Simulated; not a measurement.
## GaP monolayer: optical mode 1 A1 against strain, fitted and tested on a withheld row

System: GaP monolayer, 1 Ga and 1 P in the cell. From the study “GaP monolayer: modes against biaxial strain in the plane of the sheet”.

Method: DFT LDA, scalar-relativistic, plane waves, PAW; PAW set soft_1. Settings shared by all rows: cutoff 420 eV, 9×9×1 k-mesh. These are harmonic frequencies at zero temperature: anharmonic shifts, linewidths and thermal expansion are left out. The starting cell was built on a prototype and not taken from a measurement. The PAW files were made for PBE; the program adapts parts of them to the functional of the run, but their partial waves stay those of PBE, an approximation that was not tested in this session. Only the zone centre was solved, so an instability at another wavevector cannot show here. In a sheet the LO-TO splitting vanishes at the zone centre, so no such term is missing here.

Optical modes are counted from below at rest and tracked from member to member by their patterns, and modes that stay within 0.3 cm⁻¹ of each other stand once; labels, where given, are those at rest; the cell is clamped and the atoms are relaxed.

Results; the value marked ? is withheld:

```csv
strain (%),optical mode 1 A1 (cm⁻¹)
-3,169.8
-2,152.7
-1,135.8
0,119.1
1,?
2,88.4
3,75.0
4,63.2
5,58.1
```

Fit the rows given and predict the optical mode 1 A1 at strain = 1 %.

**Law.** A mode that keeps its pattern shifts smoothly with strain, linearly at first; a cubic holds the slope and its change. In symbols, ω = c0 + c1 x + c2 x² + c3 x³, x in %, with optical mode 1 A1 in cm⁻¹.

**Fit.** Least squares on 8 rows gives c0 = 119.004, c1 = -16.771, c2 = 0.3494 and c3 = 0.10892.

```
strain (%)  computed     fit  computed − fit
        -3     169.8  169.52            0.28
        -2     152.7  153.07           -0.37
        -1     135.8  136.02           -0.22
         0     119.1  119.00            0.10
         2      88.4   87.73            0.67
         3      75.0   74.78            0.22
         4      63.2   64.48           -1.28
         5      58.1   57.50            0.60
```

At zero strain the mode shifts by -16.8 cm⁻¹, or -14.1 %, for each percent of strain.

**Prediction.** At strain = 1 % the law predicts 102.69 cm⁻¹. The computed value is 103.3 cm⁻¹, 0.61 above the prediction (0.6 % of it). The row lies between fitted rows, so this is an interpolation. The miss is about equal to the rms residual of the fit, 0.59.

Measured cost of this study's runs, whether or not they are used above (LDA, GaP, 2 atoms, k-mesh 9×9×1, cutoff 420 eV), all on 4 threads of Arm Neoverse V2, shared host:

| run | runs | wall time |
| --- | --- | --- |
| cell relaxation | 2 | 6 to 9.4 s each |
| DFPT phonons | 9 | 11 to 15 s each |
| relaxation of atoms | 8 | 4.4 to 7.2 s each |

[Logs are printed without paths, hosts, clocks, repeated set-up lines and the standing remarks that a program may print on its own settings, such as how far it seeks lower states.]

[Hosts, paths, dates, database ids (printed as entryN), source tags and the programs' standing remarks are cut or masked in the printed files.]
